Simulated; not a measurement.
# Ti(0001) with 2 thermally displaced layers, 2x2: scattering by thermal displacements, part 2 of 2

Wanted: the phonon-limited resistivity of Ti at 80 K by the Landauer route.

unnamed code; plane-wave DFT, PBE, PAW files; ballistic transport by layer matching (Landauer), zero bias; PAW set soft_1.

So far. Step 2 (With 2 displaced layers): Over the solved energies the transmission per spin lies between 2.18 and 2.92, out of 2.71 channels of the lead on average (up to 3.22).

**3. With 6 displaced layers**

Each atom of 6 layers is moved at random, by amounts drawn from a normal law 0.0473 Å wide in each direction from the Debye model (420 K) at 80 K. A fresh draw is used; the growth of the resistance with length is what counts.

System of this step: Ti(0001) with 6 thermally displaced layers, 2x2. The cell holds 64 atoms: 64 Ti. Cell: a = 5.900 Å, b = 5.900 Å, c = 37.488 Å, α = 90.0°, β = 90.0°, γ = 120.0°. It derives from Ti. Regions: lead, 40 atoms (40 Ti); scattering region, 24 atoms (24 Ti). The structure is stacked along c, and the current runs across the ab planes.

Contents of input.yaml:

```yaml
crystal:
  lattice:
    - [5.9, 0.0, 0.0]
    - [-2.95, 5.1095498823, 0.0]
    - [0.0, 0.0, 37.488]
  atoms:
    - { symbol: Ti, position: [0.1666666667, 0.3333333333, 0.03125] }
    - { symbol: Ti, position: [0.1666666667, 0.8333333333, 0.03125] }
    - { symbol: Ti, position: [0.6666666667, 0.3333333333, 0.03125] }
    - { symbol: Ti, position: [0.6666666667, 0.8333333333, 0.03125] }
    - { symbol: Ti, position: [0.3333333333, 0.1666666667, 0.09375] }
    - { symbol: Ti, position: [0.3333333333, 0.6666666667, 0.09375] }
    - { symbol: Ti, position: [0.8333333333, 0.1666666667, 0.09375] }
    - { symbol: Ti, position: [0.8333333333, 0.6666666667, 0.09375] }
    - { symbol: Ti, position: [0.1666666667, 0.3333333333, 0.15625] }
    - { symbol: Ti, position: [0.1666666667, 0.8333333333, 0.15625] }
    - { symbol: Ti, position: [0.6666666667, 0.3333333333, 0.15625] }
    - { symbol: Ti, position: [0.6666666667, 0.8333333333, 0.15625] }
    - { symbol: Ti, position: [0.3333333333, 0.1666666667, 0.21875] }
    - { symbol: Ti, position: [0.3333333333, 0.6666666667, 0.21875] }
    - { symbol: Ti, position: [0.8333333333, 0.1666666667, 0.21875] }
    - { symbol: Ti, position: [0.8333333333, 0.6666666667, 0.21875] }
    - { symbol: Ti, position: [0.1666666667, 0.3333333333, 0.28125] }
    - { symbol: Ti, position: [0.1666666667, 0.8333333333, 0.28125] }
    - { symbol: Ti, position: [0.6666666667, 0.3333333333, 0.28125] }
    - { symbol: Ti, position: [0.6666666667, 0.8333333333, 0.28125] }
    - { symbol: Ti, position: [0.3410042252, 0.1675361246, 0.3428127946] }
    - { symbol: Ti, position: [0.3238343566, 0.6624334617, 0.3440275632] }
    - { symbol: Ti, position: [0.8242797356, 0.1647321394, 0.3435492916] }
    - { symbol: Ti, position: [0.8386577479, 0.6686519077, 0.3441979591] }
    - { symbol: Ti, position: [0.1608306021, 0.3321346221, 0.407238227] }
    - { symbol: Ti, position: [0.1728058691, 0.8216890646, 0.408158351] }
    - { symbol: Ti, position: [0.6810591031, 0.3405591684, 0.4065833551] }
    - { symbol: Ti, position: [0.6708945019, 0.8468176073, 0.4087209705] }
    - { symbol: Ti, position: [0.3538444307, 0.1788291961, 0.4692004898] }
    - { symbol: Ti, position: [0.3236349513, 0.6666254733, 0.4695775084] }
    - { symbol: Ti, position: [0.8248415729, 0.1703208906, 0.4692918574] }
    - { symbol: Ti, position: [0.8334325837, 0.6557155387, 0.467915902] }
    - { symbol: Ti, position: [0.1577617621, 0.3225146052, 0.5334425308] }
    - { symbol: Ti, position: [0.1642159811, 0.836375757, 0.5309240607] }
    - { symbol: Ti, position: [0.6854547497, 0.3455444834, 0.5320483619] }
    - { symbol: Ti, position: [0.6492586877, 0.8338145151, 0.5321118091] }
    - { symbol: Ti, position: [0.3385170541, 0.160952051, 0.5960467056] }
    - { symbol: Ti, position: [0.319698588, 0.6605486292, 0.5949286615] }
    - { symbol: Ti, position: [0.8429856322, 0.1851854782, 0.5939876347] }
    - { symbol: Ti, position: [0.8265159742, 0.6631748302, 0.5923745742] }
    - { symbol: Ti, position: [0.1593484745, 0.3391635944, 0.6569825787] }
    - { symbol: Ti, position: [0.1735457493, 0.8263544809, 0.6583791759] }
    - { symbol: Ti, position: [0.6716452257, 0.3478939996, 0.6557044591] }
    - { symbol: Ti, position: [0.6619310112, 0.8356434339, 0.6575501808] }
    - { symbol: Ti, position: [0.3333333333, 0.1666666667, 0.71875] }
    - { symbol: Ti, position: [0.3333333333, 0.6666666667, 0.71875] }
    - { symbol: Ti, position: [0.8333333333, 0.1666666667, 0.71875] }
    - { symbol: Ti, position: [0.8333333333, 0.6666666667, 0.71875] }
    - { symbol: Ti, position: [0.1666666667, 0.3333333333, 0.78125] }
    - { symbol: Ti, position: [0.1666666667, 0.8333333333, 0.78125] }
    - { symbol: Ti, position: [0.6666666667, 0.3333333333, 0.78125] }
    - { symbol: Ti, position: [0.6666666667, 0.8333333333, 0.78125] }
    - { symbol: Ti, position: [0.3333333333, 0.1666666667, 0.84375] }
    - { symbol: Ti, position: [0.3333333333, 0.6666666667, 0.84375] }
    - { symbol: Ti, position: [0.8333333333, 0.1666666667, 0.84375] }
    - { symbol: Ti, position: [0.8333333333, 0.6666666667, 0.84375] }
    - { symbol: Ti, position: [0.1666666667, 0.3333333333, 0.90625] }
    - { symbol: Ti, position: [0.1666666667, 0.8333333333, 0.90625] }
    - { symbol: Ti, position: [0.6666666667, 0.3333333333, 0.90625] }
    - { symbol: Ti, position: [0.6666666667, 0.8333333333, 0.90625] }
    - { symbol: Ti, position: [0.3333333333, 0.1666666667, 0.96875] }
    - { symbol: Ti, position: [0.3333333333, 0.6666666667, 0.96875] }
    - { symbol: Ti, position: [0.8333333333, 0.1666666667, 0.96875] }
    - { symbol: Ti, position: [0.8333333333, 0.6666666667, 0.96875] }
kpoints:
  mp_grid: { grid: [4, 4, 1] }
hamiltonian:
  xc: pbe
  pseudopotentials: { kind: paw, paw: { folder: soft_1 } }
scf:
  occupations: { method: fermi_dirac, width: 0.1 }
output:
  transmission: { leads: [[0, 8]], kmesh: [8, 8], e_range: [-0.05, 0.05], de: 0.05 }
  write_potential: true
  write_density: true
  volumetric_format: npy
```

Started as:

```console
$ dft run input.yaml --threads 4 --pin off --max-ram 15360MiB --backend cpu --events-out ev --progress --plain --runs-dir out
```

Numbers of over 12 decimals in the logs are rounded to 6 here.

What it wrote:

```text
[...]
Crystal: 64 atoms, lattice volume = 1130.126 Å³
Basis set: ecut = 420 eV, 21905 PW (Γ)
Bands: 461, of which v1, the nominal top of the filled ones, is band 384 counted from 1 (383 counted from 0)
Symmetry: 1 space group operations
[...]
k-points: 10 of 16 (time reversal used)
[...]
SCF iter   1: F=—  HF=-159992.273382 eV  |F-HF|=—  |Δ(HF+E_count)|=         —  Δρ=5.86e-2  dr2=4.61e1  ethr=3.10e-3  ⟨swp⟩=7.3  Hψ=16513  notcnv=0
[...]
SCF iter   9: F=-159979.447904 eV  HF=-159979.447904 eV  |F-HF|=2.24e-8  |Δ(HF+E_count)|=   4.64e-8  Δρ=1.35e-6  dr2=2.99e-8  ethr=1.30e-11  ⟨swp⟩=8.8  Hψ=11682  notcnv=0
SCF 1 converged in 9 iterations: F = -159979.447904 eV  dr2 = 2.99e-8
[...]
transmission: 168 of 1598 steps passed
transmission: 327 of 1598 steps passed
[...]
transmission: 1598 of 1598 steps passed
SCF converged after 9 iterations
Free energy (F): -159979.447904 eV
[...]
Internal energy: -159976.961186 eV  (E = F + TS)
E sigma→0 (E₀):  -159978.204545 eV
Entropy (-TS):   -2.486719 eV (-38.855 meV/atom)
Fermi energy:    13.006068 eV
[...]
--- Band table (eV; the first three rows and the last of 10) ---
  k-point 0: bands = [... 380 lower, 13.5334, 13.5681, 13.5913, 13.5991, 13.6041, 13.6054, 13.6084, 13.6212, ... 73 higher]
  k-point 1: bands = [... 380 lower, 13.2491, 13.2534, 13.2608, 13.2647, 13.2733, 13.2777, 13.3095, 13.3125, ... 73 higher]
  k-point 2: bands = [... 380 lower, 12.7735, 12.7856, 12.8136, 12.8207, 12.9020, 12.9065, 12.9197, 12.9301, ... 73 higher]
  k-point 9: bands = [... 380 lower, 12.7826, 12.7915, 12.8367, 12.8612, 12.8703, 12.8892, 12.9312, 12.9376, ... 73 higher]
--- Transmission ---
  basis      : 253 plane waves across, 47 finite elements along
  points     : 34, standing for a mesh of 8 x 8
[...]
channels       : 2.656250e0 a spin
[...]
junction   : crystal 0 to crystal 0, 0.70 to 33.50 Å
    transmission   : 2.234893e0 a spin
[...]
```

The job ended after 11 min (4 threads of Arm Neoverse V2, shared host; peak memory 9.4 GiB).

Numbers from this step:

| Property | Result |
| --- | --- |
| free energy | -159979.4479 eV |
| energy at zero smearing | -159978.2045 eV |
| transmission per spin nearest the Fermi level | 2.235 |
| step of the lead's potential | 1.3 meV |

Per spin. Table of transmission, zone mean by energy, zero at the Fermi level:

| energy (eV) | transmission, zone mean |
| --- | --- |
| -0.0500 | 1.94 |
| 0.0000 | 2.23 |
| 0.0500 | 2.34 |

Over the solved energies the transmission per spin lies between 1.94 and 2.34, out of 2.71 channels of the lead on average (up to 3.22).

**4. With 10 displaced layers**

Each atom of 10 layers is moved at random, by amounts drawn from a normal law 0.0473 Å wide in each direction from the Debye model (420 K) at 80 K. A fresh draw is used; the growth of the resistance with length is what counts.

System of this step: Ti(0001) with 10 thermally displaced layers, 2x2. The cell holds 80 atoms: 80 Ti. Its edges and angles: a = 5.900 Å, b = 5.900 Å, c = 46.860 Å, α = 90.0°, β = 90.0°, γ = 120.0°. It derives from Ti. Regions: lead, 40 atoms (40 Ti); scattering region, 40 atoms (40 Ti). The structure is stacked along c, and the current runs across the ab planes.

Contents of input.yaml:

```yaml
crystal:
  lattice:
    - [5.9, 0.0, 0.0]
    - [-2.95, 5.1095498823, 0.0]
    - [0.0, 0.0, 46.86]
  atoms:
    - { symbol: Ti, position: [0.1666666667, 0.3333333333, 0.025] }
    - { symbol: Ti, position: [0.1666666667, 0.8333333333, 0.025] }
    - { symbol: Ti, position: [0.6666666667, 0.3333333333, 0.025] }
    - { symbol: Ti, position: [0.6666666667, 0.8333333333, 0.025] }
    - { symbol: Ti, position: [0.3333333333, 0.1666666667, 0.075] }
    - { symbol: Ti, position: [0.3333333333, 0.6666666667, 0.075] }
    - { symbol: Ti, position: [0.8333333333, 0.1666666667, 0.075] }
    - { symbol: Ti, position: [0.8333333333, 0.6666666667, 0.075] }
    - { symbol: Ti, position: [0.1666666667, 0.3333333333, 0.125] }
    - { symbol: Ti, position: [0.1666666667, 0.8333333333, 0.125] }
    - { symbol: Ti, position: [0.6666666667, 0.3333333333, 0.125] }
    - { symbol: Ti, position: [0.6666666667, 0.8333333333, 0.125] }
    - { symbol: Ti, position: [0.3333333333, 0.1666666667, 0.175] }
    - { symbol: Ti, position: [0.3333333333, 0.6666666667, 0.175] }
    - { symbol: Ti, position: [0.8333333333, 0.1666666667, 0.175] }
    - { symbol: Ti, position: [0.8333333333, 0.6666666667, 0.175] }
    - { symbol: Ti, position: [0.1666666667, 0.3333333333, 0.225] }
    - { symbol: Ti, position: [0.1666666667, 0.8333333333, 0.225] }
    - { symbol: Ti, position: [0.6666666667, 0.3333333333, 0.225] }
    - { symbol: Ti, position: [0.6666666667, 0.8333333333, 0.225] }
    - { symbol: Ti, position: [0.3319153218, 0.1612514958, 0.2736474785] }
    - { symbol: Ti, position: [0.3244326301, 0.6713156496, 0.2759980528] }
    - { symbol: Ti, position: [0.8270494019, 0.156730573, 0.2758803988] }
    - { symbol: Ti, position: [0.8197809264, 0.660071969, 0.2756262509] }
    - { symbol: Ti, position: [0.150431252, 0.3369066115, 0.324413458] }
    - { symbol: Ti, position: [0.1671918637, 0.8326332197, 0.3252038175] }
    - { symbol: Ti, position: [0.6687196659, 0.3263196705, 0.3264329559] }
    - { symbol: Ti, position: [0.6763837332, 0.8411364616, 0.3261746797] }
    - { symbol: Ti, position: [0.3435445272, 0.174472995, 0.3750762306] }
    - { symbol: Ti, position: [0.3212814031, 0.6654177234, 0.3742240011] }
    - { symbol: Ti, position: [0.8231332988, 0.1690569265, 0.3744266597] }
    - { symbol: Ti, position: [0.8202623061, 0.6570206359, 0.3752706789] }
    - { symbol: Ti, position: [0.1756546471, 0.3455638724, 0.4249859681] }
    - { symbol: Ti, position: [0.1814953854, 0.8463019581, 0.4261598575] }
    - { symbol: Ti, position: [0.6534038837, 0.3446966206, 0.4253424818] }
    - { symbol: Ti, position: [0.6717773973, 0.8367665715, 0.4253859825] }
    - { symbol: Ti, position: [0.3342319409, 0.1633473136, 0.4730823406] }
    - { symbol: Ti, position: [0.3287444092, 0.6592334796, 0.4760892654] }
    - { symbol: Ti, position: [0.8314065203, 0.1674386753, 0.4741432349] }
    - { symbol: Ti, position: [0.8291902744, 0.666560005, 0.4735021083] }
    - { symbol: Ti, position: [0.1685844475, 0.3323523409, 0.5238042887] }
    - { symbol: Ti, position: [0.149830943, 0.838078215, 0.5246999084] }
    - { symbol: Ti, position: [0.6613296513, 0.3311492945, 0.5268317824] }
    - { symbol: Ti, position: [0.6666683381, 0.8341344179, 0.5235003963] }
    - { symbol: Ti, position: [0.3507699861, 0.1751519094, 0.5760759254] }
    - { symbol: Ti, position: [0.337953927, 0.6751442037, 0.5753740726] }
    - { symbol: Ti, position: [0.8375407818, 0.1652591341, 0.5735136924] }
    - { symbol: Ti, position: [0.8326261513, 0.6487714981, 0.5747580415] }
    - { symbol: Ti, position: [0.1602062212, 0.323688606, 0.6256182896] }
    - { symbol: Ti, position: [0.1630420123, 0.8292930256, 0.6255242222] }
    - { symbol: Ti, position: [0.6692724835, 0.3461790952, 0.6253544166] }
    - { symbol: Ti, position: [0.6538769781, 0.8153521058, 0.623681227] }
    - { symbol: Ti, position: [0.3418040844, 0.166198663, 0.6747144892] }
    - { symbol: Ti, position: [0.3405634376, 0.6548042877, 0.6744094072] }
    - { symbol: Ti, position: [0.8322595611, 0.1720893144, 0.6743308735] }
    - { symbol: Ti, position: [0.8209978009, 0.651821696, 0.6757354953] }
    - { symbol: Ti, position: [0.1709204304, 0.3289276382, 0.7251647163] }
    - { symbol: Ti, position: [0.1541317324, 0.8289698439, 0.7263895622] }
    - { symbol: Ti, position: [0.6784372906, 0.3547003651, 0.724206174] }
    - { symbol: Ti, position: [0.6704102858, 0.8315252286, 0.7255705857] }
    - { symbol: Ti, position: [0.3333333333, 0.1666666667, 0.775] }
    - { symbol: Ti, position: [0.3333333333, 0.6666666667, 0.775] }
    - { symbol: Ti, position: [0.8333333333, 0.1666666667, 0.775] }
    - { symbol: Ti, position: [0.8333333333, 0.6666666667, 0.775] }
    - { symbol: Ti, position: [0.1666666667, 0.3333333333, 0.825] }
    - { symbol: Ti, position: [0.1666666667, 0.8333333333, 0.825] }
    - { symbol: Ti, position: [0.6666666667, 0.3333333333, 0.825] }
    - { symbol: Ti, position: [0.6666666667, 0.8333333333, 0.825] }
    - { symbol: Ti, position: [0.3333333333, 0.1666666667, 0.875] }
    - { symbol: Ti, position: [0.3333333333, 0.6666666667, 0.875] }
    - { symbol: Ti, position: [0.8333333333, 0.1666666667, 0.875] }
    - { symbol: Ti, position: [0.8333333333, 0.6666666667, 0.875] }
    - { symbol: Ti, position: [0.1666666667, 0.3333333333, 0.925] }
    - { symbol: Ti, position: [0.1666666667, 0.8333333333, 0.925] }
    - { symbol: Ti, position: [0.6666666667, 0.3333333333, 0.925] }
    - { symbol: Ti, position: [0.6666666667, 0.8333333333, 0.925] }
    - { symbol: Ti, position: [0.3333333333, 0.1666666667, 0.975] }
    - { symbol: Ti, position: [0.3333333333, 0.6666666667, 0.975] }
    - { symbol: Ti, position: [0.8333333333, 0.1666666667, 0.975] }
    - { symbol: Ti, position: [0.8333333333, 0.6666666667, 0.975] }
kpoints:
  mp_grid: { grid: [4, 4, 1] }
hamiltonian:
  xc: pbe
  pseudopotentials: { kind: paw, paw: { folder: soft_1 } }
scf:
  occupations: { method: fermi_dirac, width: 0.1 }
output:
  transmission: { leads: [[0, 8]], kmesh: [8, 8], e_range: [-0.05, 0.05], de: 0.05 }
  write_potential: true
  write_density: true
  volumetric_format: npy
```

What it wrote:

```text
[...]
Crystal: 80 atoms, lattice volume = 1412.658 Å³
Basis set: ecut = 420 eV, 27409 PW (Γ)
Bands: 576, of which v1, the nominal top of the filled ones, is band 480 counted from 1 (479 counted from 0)
Symmetry: 1 space group operations
[...]
k-points: 10 of 16 (time reversal used)
[...]
SCF iter   1: F=—  HF=-199990.161908 eV  |F-HF|=—  |Δ(HF+E_count)|=         —  Δρ=5.86e-2  dr2=5.97e1  ethr=3.10e-3  ⟨swp⟩=9.0  Hψ=21047  notcnv=0
[...]
SCF iter   9: F=-199974.094626 eV  HF=-199974.094626 eV  |F-HF|=2.90e-8  |Δ(HF+E_count)|=   5.14e-8  Δρ=1.37e-6  dr2=3.85e-8  ethr=1.04e-11  ⟨swp⟩=8.0  Hψ=16203  notcnv=0
SCF 1 converged in 9 iterations: F = -199974.094626 eV  dr2 = 3.85e-8
[...]
transmission: 201 of 1972 steps passed
transmission: 402 of 1972 steps passed
[...]
transmission: 1972 of 1972 steps passed
SCF converged after 9 iterations
Free energy (F): -199974.094626 eV
[...]
Internal energy: -199970.961495 eV  (E = F + TS)
E sigma→0 (E₀):  -199972.528060 eV
Entropy (-TS):   -3.133131 eV (-39.164 meV/atom)
Fermi energy:    13.003654 eV
[...]
--- Band table (eV; the first three rows and the last of 10) ---
  k-point 0: bands = [... 476 lower, 13.5653, 13.5667, 13.5703, 13.5778, 13.5839, 13.5901, 13.5929, 13.6088, ... 92 higher]
  k-point 1: bands = [... 476 lower, 13.2599, 13.2645, 13.2661, 13.2728, 13.2772, 13.2839, 13.2934, 13.2970, ... 92 higher]
  k-point 2: bands = [... 476 lower, 12.7859, 12.7936, 12.8389, 12.8477, 12.8615, 12.8850, 12.8896, 12.9010, ... 92 higher]
  k-point 9: bands = [... 476 lower, 12.8022, 12.8197, 12.8353, 12.8677, 12.8788, 12.8799, 12.8929, 12.9057, ... 92 higher]
--- Transmission ---
  basis      : 253 plane waves across, 58 finite elements along
  points     : 34, standing for a mesh of 8 x 8
[...]
channels       : 2.656250e0 a spin
[...]
junction   : crystal 0 to crystal 0, 0.70 to 42.87 Å
    transmission   : 2.100124e0 a spin
[...]
```

Run time: 17 min. Hardware: 4 threads; peak memory 9.3 GiB; 62 min of CPU time.

This step gave:

* free energy: -199974.0946 eV
* energy at zero smearing: -199972.5281 eV
* Fermi energy: 13.00 eV
* transmission per spin nearest the Fermi level: 2.100
* step of the lead's potential: 3 meV

Per spin. Table of transmission, zone mean by energy, zero at the Fermi level:

| energy (eV) | transmission, zone mean |
| --- | --- |
| -0.0500 | 1.84 |
| 0.0000 | 2.10 |
| 0.0500 | 2.08 |

Over the solved energies the transmission per spin lies between 1.84 and 2.10, out of 2.71 channels of the lead on average (up to 3.22).

**5. Resistance against length**

This step: plane-wave DFT, PBE, PAW files; ballistic transport by layer matching (Landauer), zero bias; resistivity from the slope of the area resistance; PAW set soft_1.

Numbers from this step:

| Item | Value |
| --- | --- |
| resistivity | 22.05 µΩ cm |
| intercept | 0.005438 fΩ m² |
| scatter about the fit | 0.02726 fΩ m² |

Resistance, by row:

| run | length (Å) | T | channels N | RA (fΩ m²) |
| --- | --- | --- | --- | --- |
| n2 | 4.686 | 2.55 | 2.708 | 0.08948 |
| n6 | 14.06 | 2.173 | 2.708 | 0.354 |
| n10 | 23.43 | 2.006 | 2.708 | 0.5028 |

The area resistance by length of the displaced region:

| length of the displaced region (Å) | area resistance (fΩ m²) |
| --- | --- |
| 4.69 | 0.0895 |
| 14.06 | 0.354 |
| 23.43 | 0.503 |

The area resistance goes from 0.089 to 0.50 fΩ m² between 4.7 and 23.4 Å, a slope of 22 µΩ cm.

By hand from the end points: (0.5028 − 0.08948) fΩ m² / (23.43 − 4.69) Å = 22 µΩ cm, since 1 fΩ m² per Å is 1000 µΩ cm.

**6. What came out**

```yaml
resistivity_from_the_slope: 22.0 µΩ cm
area_resistance_over_4p69_a: 0.0895 fΩ m²
area_resistance_over_14p1_a: 0.354 fΩ m²
area_resistance_over_23p4_a: 0.503 fΩ m²
```

**Reading.** The slope gives 22 µΩ cm. The points scatter by 0.027 fΩ m² about the line, with one random draw a length in a 2x2 cell, so the slope is a rough value. The mean square of the displacements drawn is 0.73, 0.99 and 0.93 of the nominal one at the three lengths; with each resistance scaled back by that, the slope is 22 µΩ cm, the value used below. Read with a model of isotropic scattering on a spherical Fermi surface and the lead's 0.70×10¹⁵ S/m², this slope means a mean free path near 53 Å; over these lengths the model's slope is 1.10 times its bulk resistivity, which would be 20 µΩ cm. This far under the Debye temperature the model doesn't describe a real metal: frozen displacements count zero-point motion as scattering and turn electrons through all angles, while in the metal the short-wave phonons freeze out.

[Logs are printed without paths, hosts, clocks, repeated set-up lines and the standing remarks that a program may print on its own settings, such as how far it seeks lower states.]

[Hosts, paths, dates, database ids (printed as entryN), source tags and the programs' standing remarks are cut or masked in the printed files.]
